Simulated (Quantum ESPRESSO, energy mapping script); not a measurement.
# TiBr2 monolayer: exchange couplings from total energies

Aim: the exchange couplings of TiBr2 monolayer from the energies of a few collinear orders, and the ordering temperature that they give.

Main program and level: Quantum ESPRESSO 7.5; PBEsol with U = 1.5 eV on Ti d, ortho-atomic projectors; plane waves, U on orthogonalised atomic orbitals unless named otherwise, collinear spin, no spin–orbit coupling.

## 1. Starting point

The cell holds 3 atoms: 1 Ti and 2 Br. Its edges and angles: a = 3.629 Å, b = 3.629 Å, c = 18.246 Å, α = 90.0°, β = 90.0°, γ = 120.0°. It derives from TiBr2. one layer cut from the bulk crystal, unrelaxed, 15 A of vacuum. Vacuum lies along c.

A Hubbard U penalises fractional filling of the shell. It raises the cost of virtual hops to the neighbours, so couplings that rest on such hops usually weaken. These runs use Quantum ESPRESSO.

## 2. A first run with parallel moments

One run in the crystal's own cell, under PBE with U = 2.25 eV on Ti d, ortho-atomic projectors, Quantum ESPRESSO with GBRV potentials, shows which elements keep a moment. Transition or f elements with 0.3 μB or more enter the spin model; moments induced on other atoms do not.

pw.in

```
&control
  calculation = 'scf'
  prefix = 'pw'
  outdir = './tmp/'
  pseudo_dir = './pseudo/'
  verbosity = 'low'
/
&system
  ibrav = 0
  nat = 3
  ntyp = 2
  ecutwfc = 45
  ecutrho = 360
  nbnd = 22
  occupations = 'smearing'
  smearing = 'fd'
  degauss = 0.00367493
  nspin = 2
  starting_magnetization(1) = 0.0833
/
&electrons
  conv_thr = 7.5e-09
  electron_maxstep = 120
  mixing_beta = 0.3
  mixing_mode = 'plain'
/
ATOMIC_SPECIES
  Ti 47.8670 Ti.upf
  Br 79.9040 Br.upf
CELL_PARAMETERS angstrom
  3.62899989 0.00000000 0.00000000
  -1.81449994 3.14280610 0.00000000
  0.00000000 0.00000000 18.24600000
ATOMIC_POSITIONS crystal
  Ti 0.00000000 0.00000000 0.50000000
  Br 0.66666667 0.33333333 0.58895100
  Br 0.33333333 0.66666667 0.41104900
K_POINTS automatic
  8 8 1 0 0 0
HUBBARD {ortho-atomic}
U Ti-3d 2.25
```

Command:

```sh
$ OMP_NUM_THREADS=1 mpirun -n 4 pw.x -nk 4 -in pw.in > pw.out
```

The program printed:

```text
Program PWSCF v.7.5 starts
[...]
unit-cell volume          =    1404.3288 (a.u.)^3
     number of atoms/cell      =            3
[...]
number of electrons       =        26.00
     number of Kohn-Sham states=           22
     kinetic-energy cutoff     =      45.0000  Ry
     charge density cutoff     =     360.0000  Ry
     scf convergence threshold =      7.5E-09
[...]
Exchange-correlation=  SLA  PW   PBX  PBC
[...]
Hubbard projectors: ortho-atomic
     Hubbard parameters of DFT+U (Dudarev formulation) in eV:
[...]
atomic species   magnetization
[...]
12 Sym. Ops., with inversion, found
[...]
number of k points=    10  Fermi-Dirac smearing, width (Ry)=  0.0037
[...]
Number of occupied Hubbard levels =    1.0000
     Atomic wfc used for Hubbard projectors are orthogonalized
[...]
iteration #  1     ecut=    45.00 Ry     beta= 0.30
[...]
Number of occupied Hubbard levels =    3.0227
[...]
total energy              =    -212.90447474 Ry
     estimated scf accuracy    <       0.56819568 Ry
     total magnetization       =     1.67 Bohr mag/cell
     absolute magnetization    =     1.72 Bohr mag/cell
     iteration #  2     ecut=    45.00 Ry     beta= 0.30
[...]
total energy              =    -213.04578047 Ry
     estimated scf accuracy    <       0.09356800 Ry
     total magnetization       =     1.83 Bohr mag/cell
     absolute magnetization    =     1.84 Bohr mag/cell
     iteration #  3     ecut=    45.00 Ry     beta= 0.30
[...]
total energy              =    -213.06721008 Ry
     estimated scf accuracy    <       0.01530174 Ry
     total magnetization       =     2.00 Bohr mag/cell
     absolute magnetization    =     2.02 Bohr mag/cell
[...]
iteration # 98     ecut=    45.00 Ry     beta= 0.30
[...]
iteration # 99     ecut=    45.00 Ry     beta= 0.30
[...]
iteration #100     ecut=    45.00 Ry     beta= 0.30
[...]
iteration #101     ecut=    45.00 Ry     beta= 0.30
[...]
iteration #102     ecut=    45.00 Ry     beta= 0.30
[...]
iteration #119     ecut=    45.00 Ry     beta= 0.30
[...]
total energy              =    -213.07142485 Ry
     estimated scf accuracy    <       0.00001114 Ry
     total magnetization       =     2.00 Bohr mag/cell
     absolute magnetization    =     2.07 Bohr mag/cell
     iteration #120     ecut=    45.00 Ry     beta= 0.30
[...]
total energy              =    -213.07195453 Ry
     estimated scf accuracy    <       0.00002201 Ry
     total magnetization       =     2.00 Bohr mag/cell
     absolute magnetization    =     2.07 Bohr mag/cell
     End of self-consistent calculation
     convergence NOT achieved after 120 iterations: stopping
=------------------------------------------------------------------------------=
   JOB DONE.
=------------------------------------------------------------------------------=
```

It took 4.9 min on 4 MPI ranks of Arm Neoverse V1, shared host; peak memory 1.1 GiB.

The run stopped without converging, so none of its numbers is a property of the system.

## 3. Order 1: parallel, cell A of 6 atoms

The parallel order is the zero of energy for this cell and mesh.

The potential files are GBRV's for PBEsol; pw.x takes the functional from them.

pw.in

```
&control
  calculation = 'scf'
  prefix = 'pw'
  outdir = './tmp/'
  pseudo_dir = './pseudo/'
  verbosity = 'low'
/
&system
  ibrav = 0
  nat = 6
  ntyp = 2
  ecutwfc = 45
  ecutrho = 360
  nbnd = 39
  occupations = 'smearing'
  smearing = 'fd'
  degauss = 0.00367493
  nspin = 2
  starting_magnetization(1) = 0.0833
/
&electrons
  conv_thr = 1.5e-08
  electron_maxstep = 120
  mixing_beta = 0.3
  mixing_mode = 'plain'
/
ATOMIC_SPECIES
  Ti 47.8670 Ti.upf
  Br 79.9040 Br.upf
CELL_PARAMETERS angstrom
  3.62899989 0.00000000 0.00000000
  -3.62899989 6.28561219 0.00000000
  0.00000000 0.00000000 18.24600000
ATOMIC_POSITIONS crystal
  Ti 0.00000000 0.00000000 0.50000000
  Ti 0.00000000 0.50000000 0.50000000
  Br 0.66666667 0.16666667 0.58895100
  Br 0.66666667 0.66666667 0.58895100
  Br 0.33333333 0.33333333 0.41104900
  Br 0.33333333 0.83333333 0.41104900
K_POINTS automatic
  8 4 1 0 0 0
HUBBARD {ortho-atomic}
U Ti-3d 1.5
```

The program printed:

```text
[banner, memory and clock lines left out]
Program PWSCF v.7.5 starts
[...]
unit-cell volume          =    2808.6577 (a.u.)^3
     number of atoms/cell      =            6
[...]
number of electrons       =        52.00
     number of Kohn-Sham states=           39
     kinetic-energy cutoff     =      45.0000  Ry
     charge density cutoff     =     360.0000  Ry
     scf convergence threshold =      1.5E-08
[...]
Exchange-correlation= SLA  PW   PSX  PSC
[...]
Hubbard projectors: ortho-atomic
     Hubbard parameters of DFT+U (Dudarev formulation) in eV:
[...]
atomic species   magnetization
[...]
4 Sym. Ops., with inversion, found
[...]
number of k points=    13  Fermi-Dirac smearing, width (Ry)=  0.0037
[...]
Number of occupied Hubbard levels =    2.0000
     Atomic wfc used for Hubbard projectors are orthogonalized
[...]
iteration #  1     ecut=    45.00 Ry     beta= 0.30
[...]
Number of occupied Hubbard levels =    6.3528
[...]
total energy              =    -400.28751435 Ry
     estimated scf accuracy    <       1.19503456 Ry
     total magnetization       =     3.06 Bohr mag/cell
     absolute magnetization    =     3.16 Bohr mag/cell
     iteration #  2     ecut=    45.00 Ry     beta= 0.30
[...]
total energy              =    -400.60028857 Ry
     estimated scf accuracy    <       0.25191433 Ry
     total magnetization       =     2.74 Bohr mag/cell
     absolute magnetization    =     2.77 Bohr mag/cell
     iteration #  3     ecut=    45.00 Ry     beta= 0.30
[...]
total energy              =    -400.63145498 Ry
     estimated scf accuracy    <       0.03480110 Ry
     total magnetization       =     3.41 Bohr mag/cell
     absolute magnetization    =     3.44 Bohr mag/cell
     iteration #  4     ecut=    45.00 Ry     beta= 0.30
[...]
total energy              =    -400.64343681 Ry
     estimated scf accuracy    <       0.15790017 Ry
     total magnetization       =     3.91 Bohr mag/cell
     absolute magnetization    =     3.97 Bohr mag/cell
     iteration #  5     ecut=    45.00 Ry     beta= 0.30
[...]
total energy              =    -400.65136044 Ry
     estimated scf accuracy    <       0.01994946 Ry
     total magnetization       =     3.97 Bohr mag/cell
     absolute magnetization    =     4.03 Bohr mag/cell
     iteration #  6     ecut=    45.00 Ry     beta= 0.30
[...]
total energy              =    -400.66385771 Ry
     estimated scf accuracy    <       0.01114294 Ry
     total magnetization       =     3.98 Bohr mag/cell
     absolute magnetization    =     4.04 Bohr mag/cell
     iteration #  7     ecut=    45.00 Ry     beta= 0.30
[...]
total energy              =    -400.66376963 Ry
     estimated scf accuracy    <       0.01350755 Ry
     total magnetization       =     4.00 Bohr mag/cell
     absolute magnetization    =     4.13 Bohr mag/cell
     iteration #  8     ecut=    45.00 Ry     beta= 0.30
[...]
total energy              =    -400.66322868 Ry
     estimated scf accuracy    <       0.00445221 Ry
     total magnetization       =     4.00 Bohr mag/cell
     absolute magnetization    =     4.13 Bohr mag/cell
     iteration #  9     ecut=    45.00 Ry     beta= 0.30
[...]
total energy              =    -400.66397973 Ry
     estimated scf accuracy    <       0.00114047 Ry
     total magnetization       =     4.00 Bohr mag/cell
     absolute magnetization    =     4.14 Bohr mag/cell
     iteration # 10     ecut=    45.00 Ry     beta= 0.30
[...]
total energy              =    -400.65864039 Ry
     estimated scf accuracy    <       0.00138928 Ry
     total magnetization       =     4.00 Bohr mag/cell
     absolute magnetization    =     4.15 Bohr mag/cell
[...]
total energy              =    -400.66887691 Ry
[...]
iteration # 33     ecut=    45.00 Ry     beta= 0.30
[...]
total energy              =    -400.66864869 Ry
     estimated scf accuracy    <       0.00023117 Ry
     total magnetization       =     4.00 Bohr mag/cell
     absolute magnetization    =     4.14 Bohr mag/cell
     iteration # 34     ecut=    45.00 Ry     beta= 0.30
[...]
total energy              =    -400.66866218 Ry
     estimated scf accuracy    <       0.00005606 Ry
     total magnetization       =     4.00 Bohr mag/cell
     absolute magnetization    =     4.14 Bohr mag/cell
     iteration # 35     ecut=    45.00 Ry     beta= 0.30
[...]
total energy              =    -400.66879339 Ry
     estimated scf accuracy    <       0.00018378 Ry
     total magnetization       =     4.00 Bohr mag/cell
     absolute magnetization    =     4.14 Bohr mag/cell
     iteration # 36     ecut=    45.00 Ry     beta= 0.30
[...]
total energy              =    -400.66879328 Ry
     estimated scf accuracy    <       0.00002434 Ry
     total magnetization       =     4.00 Bohr mag/cell
     absolute magnetization    =     4.14 Bohr mag/cell
     iteration # 37     ecut=    45.00 Ry     beta= 0.30
[...]
Number of occupied Hubbard levels =    5.0848
[...]
!    total energy              =    -400.66887831 Ry
     estimated scf accuracy    <       0.00000001 Ry
[...]
one-electron contribution =   -1475.23964063 Ry
     hartree contribution      =     740.92433521 Ry
     xc contribution           =    -114.90774253 Ry
     ewald contribution        =     448.46019366 Ry
     Hubbard energy            =       0.09457005 Ry
     total magnetization       =     4.00 Bohr mag/cell
     absolute magnetization    =     4.14 Bohr mag/cell
     convergence has been achieved in  45 iterations
[...]
```

The job ended after 7.8 min (4 MPI ranks; peak memory 2.3 GiB; 31 min of CPU time).

Spin moment in the sphere by atom:

| atom | spin moment in the sphere (μB) |
| --- | --- |
| Ti1 | 1.55 |
| Ti2 | 1.55 |
| Br3 | 0.00 |
| Br4 | 0.00 |
| Br5 | 0.00 |
| Br6 | 0.00 |

The run ends ferromagnetic.

## 4. Order 2: compensated +−, cell A of 6 atoms

This order reverses 4 of the 6 neighbours at 3.63 Å and 4 of the 6 neighbours at 6.29 Å, counted for an average magnetic atom.

pw.in, as its differences from that of step 3:

```diff
@@ -10,6 +10,6 @@
   nat = 6
-  ntyp = 2
+  ntyp = 3
   ecutwfc = 45
   ecutrho = 360
-  nbnd = 39
+  nbnd = 38
   occupations = 'smearing'
@@ -19,2 +19,3 @@
   starting_magnetization(1) = 0.0833
+  starting_magnetization(2) = -0.0833
 /
@@ -27,3 +28,4 @@
 ATOMIC_SPECIES
-  Ti 47.8670 Ti.upf
+  Ti1 47.8670 Ti.upf
+  Ti2 47.8670 Ti.upf
   Br 79.9040 Br.upf
@@ -34,4 +36,4 @@
 ATOMIC_POSITIONS crystal
-  Ti 0.00000000 0.00000000 0.50000000
-  Ti 0.00000000 0.50000000 0.50000000
+  Ti1 0.00000000 0.00000000 0.50000000
+  Ti2 0.00000000 0.50000000 0.50000000
   Br 0.66666667 0.16666667 0.58895100
@@ -43,2 +45,3 @@
 HUBBARD {ortho-atomic}
-U Ti-3d 1.5
+U Ti1-3d 1.5
+U Ti2-3d 1.5
```

The program printed:

```text
[banner, memory and clock lines left out]
Program PWSCF v.7.5 starts
[...]
unit-cell volume          =    2808.6577 (a.u.)^3
     number of atoms/cell      =            6
[...]
number of electrons       =        52.00
     number of Kohn-Sham states=           38
     kinetic-energy cutoff     =      45.0000  Ry
     charge density cutoff     =     360.0000  Ry
     scf convergence threshold =      1.5E-08
[...]
Exchange-correlation= SLA  PW   PSX  PSC
[...]
Hubbard projectors: ortho-atomic
     Hubbard parameters of DFT+U (Dudarev formulation) in eV:
[...]
atomic species   magnetization
[...]
4 Sym. Ops., with inversion, found
[...]
number of k points=    13  Fermi-Dirac smearing, width (Ry)=  0.0037
[...]
Number of occupied Hubbard levels =    2.0000
     Atomic wfc used for Hubbard projectors are orthogonalized
[...]
iteration #  1     ecut=    45.00 Ry     beta= 0.30
[...]
Number of occupied Hubbard levels =    6.3930
[...]
total energy              =    -400.29498325 Ry
     estimated scf accuracy    <       1.19269986 Ry
     total magnetization       =     0.00 Bohr mag/cell
     absolute magnetization    =     3.24 Bohr mag/cell
     iteration #  2     ecut=    45.00 Ry     beta= 0.30
[...]
total energy              =    -400.62021170 Ry
     estimated scf accuracy    <       0.25165986 Ry
     total magnetization       =    -0.01 Bohr mag/cell
     absolute magnetization    =     2.88 Bohr mag/cell
     iteration #  3     ecut=    45.00 Ry     beta= 0.30
[...]
total energy              =    -400.64071463 Ry
     estimated scf accuracy    <       0.04746341 Ry
     total magnetization       =     0.03 Bohr mag/cell
     absolute magnetization    =     3.20 Bohr mag/cell
[...]
total energy              =    -400.68323538 Ry
[...]
iteration # 24     ecut=    45.00 Ry     beta= 0.30
[...]
total energy              =    -400.68323562 Ry
     estimated scf accuracy    <       0.00000037 Ry
     total magnetization       =    -0.00 Bohr mag/cell
     absolute magnetization    =     3.77 Bohr mag/cell
     iteration # 25     ecut=    45.00 Ry     beta= 0.30
[...]
Magnetic moment per site  (integrated on atomic sphere of radius R)
     atom   1 (R=0.301)  charge= 10.0688  magn=  1.4431
     atom   2 (R=0.301)  charge= 10.0688  magn= -1.4431
[...]
eigenvalues:
[...]
eigenvectors (columns):
[...]
occupation matrix ns (before diag.):
[...]
SPIN  2
     eigenvalues:
[...]
eigenvectors (columns):
[...]
occupation matrix ns (before diag.):
[...]
0.122 -0.000  0.332  0.555 -0.000
       0.000  0.371  0.000 -0.000  0.594
     Number of occupied Hubbard levels =    5.0851
 ------ SPIN UP ------------
          k = 0.0000 0.0000 0.0000 ( 14395 PWs)   bands (ev):
   -57.4700 -56.0281 -34.0305 -33.8437 -33.7560 -32.9398 -32.3318 -32.0455
   -16.8884 -16.4420 -16.1436 -16.0981  -6.5307  -6.1578  -5.8669  -4.4985
    -4.3708  -4.0865  -4.0262  -3.7188  -3.7081  -3.6839  -2.7403  -2.7229
[...]
2.8583   3.0460   3.3812   3.6673   3.8076   3.9706
          k = 0.0000 0.1443 0.0000 ( 14323 PWs)   bands (ev):
[...]
2.9803   3.0054   3.2139   4.0576   4.0997   4.3424
          k = 0.0000-0.2887 0.0000 ( 14306 PWs)   bands (ev):
[...]
2.8226   2.9182   4.0989   4.2330   4.6458   4.6986
          k = 0.1250 0.0722 0.0000 ( 14358 PWs)   bands (ev):
[...]
k = 0.3750-0.0722 0.0000 ( 14303 PWs)   bands (ev):
[...]
k =-0.5000-0.2887 0.0000 ( 14352 PWs)   bands (ev):
[...]
k =-0.5000-0.1443 0.0000 ( 14318 PWs)   bands (ev):
[...]
k =-0.5000-0.5774 0.0000 ( 14286 PWs)   bands (ev):
[...]
------ SPIN DOWN ----------
[...]
k = 0.0000-0.2887 0.0000 ( 14306 PWs)   bands (ev):
[...]
k = 0.2500 0.0000 0.0000 ( 14303 PWs)   bands (ev):
[...]
k = 0.3750 0.2165 0.0000 ( 14283 PWs)   bands (ev):
[...]
k = 0.3750-0.0722 0.0000 ( 14303 PWs)   bands (ev):
[...]
k =-0.5000-0.2887 0.0000 ( 14352 PWs)   bands (ev):
[...]
k =-0.5000-0.1443 0.0000 ( 14318 PWs)   bands (ev):
[...]
3.1818   3.3503   4.4788   4.5555   4.7444   4.8749
          k =-0.5000-0.5774 0.0000 ( 14286 PWs)   bands (ev):
[...]
-4.8492  -4.8224  -4.6081  -4.5449  -4.5245  -4.4150  -4.1936  -4.1619
    -0.3743  -0.2071   1.3724   1.8901   2.0657   2.2117   2.5269   2.7861
     3.1474   3.3262   5.0786   5.4400   5.6036   5.6428
     the Fermi energy is     0.2223 ev
!    total energy              =    -400.68323573 Ry
     estimated scf accuracy    <       0.00000001 Ry
     smearing contrib. (-TS)   =      -0.00000830 Ry
     internal energy E=F+TS    =    -400.68322743 Ry
     The total energy is F=E-TS. E is the sum of the following terms:
     one-electron contribution =   -1475.08056984 Ry
     hartree contribution      =     740.69145380 Ry
     xc contribution           =    -114.85348958 Ry
     ewald contribution        =     448.46019366 Ry
     Hubbard energy            =       0.09918453 Ry
     total magnetization       =    -0.00 Bohr mag/cell
     absolute magnetization    =     3.77 Bohr mag/cell
     convergence has been achieved in  25 iterations
```

The job ended after 4.7 min (4 MPI ranks; peak memory 2.3 GiB).

Spin moment in the sphere by atom:

| atom | spin moment in the sphere (μB) |
| --- | --- |
| Ti1 | 1.44 |
| Ti2 | -1.44 |
| Br3 | -0.01 |
| Br4 | 0.01 |
| Br5 | 0.01 |
| Br6 | -0.01 |

The run ends antiferromagnetic, 99.66 meV a magnetic atom below the parallel order of its cell, a difference that unlike orbital or electronic states can set, not exchange alone.

## 5. Parallel start in cell B (9 atoms)

A new cell needs its own zero of energy.

pw.in

```
&control
  calculation = 'scf'
  prefix = 'pw'
  outdir = './tmp/'
  pseudo_dir = './pseudo/'
  verbosity = 'low'
/
&system
  ibrav = 0
  nat = 9
  ntyp = 2
  ecutwfc = 45
  ecutrho = 360
  nbnd = 57
  occupations = 'smearing'
  smearing = 'fd'
  degauss = 0.00367493
  nspin = 2
  starting_magnetization(1) = 0.0833
/
&electrons
  conv_thr = 2.2e-08
  electron_maxstep = 120
  mixing_beta = 0.3
  mixing_mode = 'plain'
/
ATOMIC_SPECIES
  Ti 47.8670 Ti.upf
  Br 79.9040 Br.upf
CELL_PARAMETERS angstrom
  3.62899989 0.00000000 0.00000000
  -5.44349983 9.42841828 0.00000000
  0.00000000 0.00000000 18.24600000
ATOMIC_POSITIONS crystal
  Ti 0.00000000 0.00000000 0.50000000
  Ti 0.00000000 0.33333333 0.50000000
  Ti 0.00000000 0.66666667 0.50000000
  Br 0.66666667 0.11111111 0.58895100
  Br 0.66666667 0.44444444 0.58895100
  Br 0.66666667 0.77777778 0.58895100
  Br 0.33333333 0.22222222 0.41104900
  Br 0.33333333 0.55555556 0.41104900
  Br 0.33333333 0.88888889 0.41104900
K_POINTS automatic
  9 3 1 0 0 0
HUBBARD {ortho-atomic}
U Ti-3d 1.5
```

The program printed:

```text
[banner, memory and clock lines left out]
Program PWSCF v.7.5 starts
[...]
unit-cell volume          =    4212.9865 (a.u.)^3
     number of atoms/cell      =            9
[...]
number of electrons       =        78.00
     number of Kohn-Sham states=           57
     kinetic-energy cutoff     =      45.0000  Ry
     charge density cutoff     =     360.0000  Ry
     scf convergence threshold =      2.2E-08
[...]
estimated scf accuracy    <       0.00000002 Ry
[...]
one-electron contribution =   -2212.86107598 Ry
     hartree contribution      =    1111.38767977 Ry
     xc contribution           =    -172.36130414 Ry
     ewald contribution        =     672.69029099 Ry
     Hubbard energy            =       0.14201177 Ry
     total magnetization       =     6.00 Bohr mag/cell
     absolute magnetization    =     6.21 Bohr mag/cell
     convergence has been achieved in  34 iterations
[...]
[key lines of the parts left out:]
!    total energy              =    -601.00332753 Ry
```

The job ended after 13 min (4 MPI ranks; peak memory 3.4 GiB; 53 min of CPU time).

The run ends ferromagnetic. For each magnetic atom its energy differs from the parallel run of the first cell by 0.04 meV, an error that one common reference would have brought in.

(Continued in part 2 of 2.)

[Logs and program files are shortened in this print: banners, set-up blocks, solver, clock and traceback lines can be left out without a mark of their own.]

[Logs are printed without paths, hosts, clocks, repeated set-up lines and the standing remarks that a program may print on its own settings, such as how far it seeks lower states.]

[Hosts, paths, dates, database ids (printed as entryN), source tags and the programs' standing remarks are cut or masked in the printed files.]

[Where a cell is said to come from a database of computed structures, the database is the Materials Project.]
